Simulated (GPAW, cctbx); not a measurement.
## OsO2: what bonding does to one electron reflection, worked out

OsO2, P4_2/mnm (no. 136), a = 4.5004 Å, b = 4.5004 Å, c = 3.1972 Å, α = 90.00°, β = 90.00°, γ = 90.00°.

```
atom  mult.       x       y  z
 Os1      2       0       0  0
  O1      4  0.3089  0.3089  0
```

The structure was built from the rutile structure type, with a starting volume within about 10 % of a database entry's, and then relaxed; it need not be the stable form.

A DFT run (GPAW, PBE, 550 eV, 6×4×4 k-points (along the axes of the calculation cell), Fermi–Dirac width 0.05 eV) gives the static X-ray structure factor of 210 as 12.670 e for the conventional cell; superposed free atoms give 12.093 e. **Problem.** Find the Fourier component V of the crystal potential and the two-beam extinction distance at 120 kV in both cases.

### 1. Geometry

The cell volume is Ω = 64.75 Å³ and d(210) = 2.0126 Å, so g = 1/d = 0.4969 Å⁻¹.

### 2. The nuclei

Electrons feel nuclei as well as electrons, so the nuclear charges are summed with the same phases.

Phase sums Σ exp(2πi h·x), turned so that the total is real and positive: Os 0.000, O +2.516. Then F_Z = 76 × (0.000) + 8 × (+2.516) = 20.13 e. The electron term has the same sign for this reflection.

### 3. Mott–Bethe

Poisson's equation, term by term, gives V = (e/4πε₀)(F_Z − F)/(πΩg²), with e/4πε₀ = 14.3996 V Å.

The prefactor is 14.3996 × 2.0126²/(π × 64.75) = 0.28671 V per electron. Free atoms: (20.13 − 12.093) × 0.28671 = 2.304 V. Crystal: (20.13 − 12.670) × 0.28671 = 2.139 V. F changes by +4.77 % and V by -7.2 %: the same 0.58 e is measured against F_Z − F = 8.0 e in place of F = 12.1 e.

### 4. Extinction distance

In the two-beam case ξ = 1/(λU) with U = 2γm₀eV/h², that is ξ = 150.41 V Å²/(γλV).

At 120 kV, λ = 0.03349 Å and γ = 1.2348. Free atoms: ξ = 1578 Å. Crystal: ξ = 1701 Å. The thickness fringes go as sin²(πt/ξ), so the two patterns slip by a quarter of a period when t|1/ξ₁ − 1/ξ₀| = 1/4, at t ≈ 550 nm. Thermal motion, absorption and many-beam coupling, left out here, change a real pattern.

### 5. Answer

V(210) is 2.14 V against 2.30 V, and ξ is 1701 against 1578 Å. Limits: static atoms, two beams.

Measured cost of the runs behind these results (OsO2), on shared hosts:

| program | run | level | atoms | k-mesh | cutoff | hardware | wall time |
| --- | --- | --- | --- | --- | --- | --- | --- |
| GPAW | relaxation | PBE | 6 | 5×3×3 | 900 eV | 4 MPI ranks of Intel Xeon 6975P-C (Granite Rapids) | 71 s |
| GPAW | SCF and density | PBE | 6 | 6×4×4 | 550 eV | 4 MPI ranks of Intel Xeon 6975P-C (Granite Rapids) | 12 s |
| cctbx | structure factors | – | – | – | – | 1 thread of Intel Xeon 6975P-C (Granite Rapids) | 0.22 s |

Each time is that of one step. Some steps read the files of earlier runs, which need not all be listed here.

[Outputs are excerpts: Python notices, other lines and further rows are left out; steps that failed or that the build refused (PBEsol, TPSS) are not shown.]

[Logs are printed without paths, hosts, clocks, repeated set-up lines and the standing remarks that a program may print on its own settings, such as how far it seeks lower states.]
